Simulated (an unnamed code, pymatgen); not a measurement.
# Powder patterns of ScVB2 with pymatgen

Aim: the powder lines of ScVB2, from the structure by a short script. The structure is made up (other elements in a known structure type) and was relaxed with DFT (PBEsol) in that symmetry; it need not be stable.

Library: pymatgen 2026.9.24; kinematic powder X-ray diffraction, neutral independent atoms without anomalous dispersion, Lorentz-polarisation factor of an unpolarised beam without monochromator. For the neutron runs: kinematic powder neutron diffraction, constant wavelength, bound coherent scattering lengths of natural elements, Lorentz factor 1/(sin² θ cos θ), nuclear scattering alone.

## Run 1: Co Kα1 X-rays, λ = 1.78896 Å

Contents of sample.cif:

```cif
data_sample
_cell_length_a 3.21174
_cell_length_b 3.21174
_cell_length_c 15.72656
_cell_angle_alpha 90.0000
_cell_angle_beta 90.0000
_cell_angle_gamma 120.0000
_space_group_name_H-M_alt 'R-3m'
_space_group_IT_number 166
loop_
_space_group_symop_operation_xyz
  'x,y,z'
  '-x,-y,-z'
  '-y,x-y,z'
  'y,-x+y,-z'
  '-x+y,-x,z'
  'x-y,x,-z'
  'y,x,-z'
  '-y,-x,z'
  'x-y,-y,-z'
  '-x+y,y,z'
  '-x,-x+y,-z'
  'x,x-y,z'
  'x+666667/1000000,y+333333/1000000,z+333333/1000000'
  '-x+666667/1000000,-y+333333/1000000,-z+333333/1000000'
  '-y+666667/1000000,x-y+333333/1000000,z+333333/1000000'
  'y+666667/1000000,-x+y+333333/1000000,-z+333333/1000000'
  '-x+y+666667/1000000,-x+333333/1000000,z+333333/1000000'
  'x-y+666667/1000000,x+333333/1000000,-z+333333/1000000'
  'y+666667/1000000,x+333333/1000000,-z+333333/1000000'
  '-y+666667/1000000,-x+333333/1000000,z+333333/1000000'
  'x-y+666667/1000000,-y+333333/1000000,-z+333333/1000000'
  '-x+y+666667/1000000,y+333333/1000000,z+333333/1000000'
  '-x+666667/1000000,-x+y+333333/1000000,-z+333333/1000000'
  'x+666667/1000000,x-y+333333/1000000,z+333333/1000000'
  'x+333333/1000000,y+666667/1000000,z+666667/1000000'
  '-x+333333/1000000,-y+666667/1000000,-z+666667/1000000'
  '-y+333333/1000000,x-y+666667/1000000,z+666667/1000000'
  'y+333333/1000000,-x+y+666667/1000000,-z+666667/1000000'
  '-x+y+333333/1000000,-x+666667/1000000,z+666667/1000000'
  'x-y+333333/1000000,x+666667/1000000,-z+666667/1000000'
  'y+333333/1000000,x+666667/1000000,-z+666667/1000000'
  '-y+333333/1000000,-x+666667/1000000,z+666667/1000000'
  'x-y+333333/1000000,-y+666667/1000000,-z+666667/1000000'
  '-x+y+333333/1000000,y+666667/1000000,z+666667/1000000'
  '-x+333333/1000000,-x+y+666667/1000000,-z+666667/1000000'
  'x+333333/1000000,x-y+666667/1000000,z+666667/1000000'
loop_
_atom_site_label
_atom_site_type_symbol
_atom_site_fract_x
_atom_site_fract_y
_atom_site_fract_z
_atom_site_occupancy
  V1 V 0.000000 0.000000 0.000000 1
  Sc1 Sc 0.666667 0.333333 0.833333 1
  B1 B 0.333333 0.666667 0.93218 1
```

File run.py:

```python
from pymatgen.analysis.diffraction.xrd import XRDCalculator
from pymatgen.core import Structure

s = Structure.from_file("sample.cif")
print(s.composition.formula, "|", len(s), "sites | density %.3f g/cm^3" % s.density)
calc = XRDCalculator(wavelength="CoKa1", debye_waller_factors={"V": 1.46, "Sc": 1.17, "B": 1.73})
pat = calc.get_pattern(s, two_theta_range=(5, 120))
print("2theta      d       I   hkl x multiplicity")
for tt, d, i, hkls in zip(pat.x, pat.d_hkls, pat.y, pat.hkls):
    if i >= 1:
        print("%7.3f %7.4f %7.2f  " % (tt, d, i) + " ".join("(" + " ".join(map(str, h["hkl"])) + ")x%d" % h["multiplicity"] for h in hkls))
```

```console
$ python run.py
```

```text
Sc3 V3 B6 | 12 sites | density 4.167 g/cm^3
2theta      d       I   hkl x multiplicity
 19.649  5.2422    3.69  (0 0 0 3)x2
 39.890  2.6222   86.08  (1 0 -1 2)x12
 39.908  2.6211   30.39  (0 0 0 6)x2
 46.398  2.2707  100.00  (1 0 -1 4)x12
 67.698  1.6059   26.25  (2 -1 -1 0)x6
 67.723  1.6053   24.36  (1 0 -1 8)x12
 81.560  1.3695    7.90  (2 0 -2 2)x12
 81.572  1.3693   16.57  (2 -1 -1 6)x12
 81.595  1.3690    9.02  (1 0 -1 10)x12
 86.036  1.3111   11.63  (2 0 -2 4)x12
 86.082  1.3105    3.37  (0 0 0 12)x2
103.971  1.1353    7.35  (2 0 -2 8)x12
118.277  1.0420    8.03  (3 -1 -2 2)x24
118.317  1.0418    4.64  (2 0 -2 10)x12
118.356  1.0416    5.20  (1 0 -1 14)x12
```

Run time: 1.4 s on 4 threads of Intel(R) Xeon(R) CPU @ 2.60GHz (Ice Lake), on a shared host, peak memory 0.17 GiB.

15 lines are printed; the strongest is 104 at 46.40° (d = 2.271 Å).

## Run 2: neutrons of λ = 2.52 Å (absorption by B left out)

File run.py:

```python
from pymatgen.analysis.diffraction.neutron import NDCalculator
from pymatgen.core import Structure

s = Structure.from_file("sample.cif")
print(s.composition.formula, "|", len(s), "sites | density %.3f g/cm^3" % s.density)
calc = NDCalculator(wavelength=2.52)
pat = calc.get_pattern(s, two_theta_range=(10, 150))
rows = sorted(zip(pat.y, pat.x, pat.d_hkls, pat.hkls), key=lambda r: -r[0])[:25]
print("the strongest lines\n     I   2theta       d  hkl")
for i, tt, d, hkls in rows:
    print("%6.1f %8.3f %7.4f  " % (i, tt, d) + " ".join("(" + " ".join(map(str, h["hkl"])) + ")x%d" % h["multiplicity"] for h in hkls))
```

```console
$ python run.py
```

```text
Sc3 V3 B6 | 12 sites | density 4.167 g/cm^3
the strongest lines
     I   2theta       d  hkl
 100.0  147.897  1.3111  (2 0 -2 4)x12
  99.7   67.408  2.2707  (1 0 -1 4)x12
  71.9  103.371  1.6059  (2 -1 -1 0)x6
  57.9   74.418  2.0836  (1 0 -1 5)x12
  54.1   54.778  2.7389  (1 0 -1 1)x12
  53.7  103.419  1.6053  (1 0 -1 8)x12
  29.8   27.815  5.2422  (0 0 0 3)x2
  29.6  130.883  1.3853  (2 0 -2 1)x12
  26.0  110.292  1.5354  (2 -1 -1 3)x12
  21.7   92.286  1.7474  (0 0 0 9)x2
  18.3  148.070  1.3105  (0 0 0 12)x2
   5.8  133.967  1.3690  (1 0 -1 10)x12
   5.4   92.263  1.7477  (1 0 -1 7)x12
   3.1  133.903  1.3693  (2 -1 -1 6)x12
   0.8   57.464  2.6211  (0 0 0 6)x2
   0.6   57.437  2.6222  (1 0 -1 2)x12
   0.4  133.871  1.3695  (2 0 -2 2)x12
```

Run time: 1.6 s on 4 threads of Intel(R) Xeon(R) CPU @ 2.60GHz (Ice Lake) (shared host), peak memory 0.17 GiB.

17 lines are printed; the strongest is 024 at 147.90° (d = 1.311 Å).

**Reading.** The cell of run 1 is trigonal, R-3m. All indices obey -h+k+l=3n, so the lattice is rhombohedrally centred (R). The space group sets no further condition on zones or rows. Absences alone leave R3, R-3, R32, R3m and R-3m; intensities must choose among them. pymatgen writes hexagonal indices with four numbers and prints one member of each family of equal d, which need not be the member that the centring allows; its multiplicities count absent members too.

[Logs are printed without paths, hosts, clocks, repeated set-up lines and the standing remarks that a program may print on its own settings, such as how far it seeks lower states.]

[A formula made up here can match a known compound.]
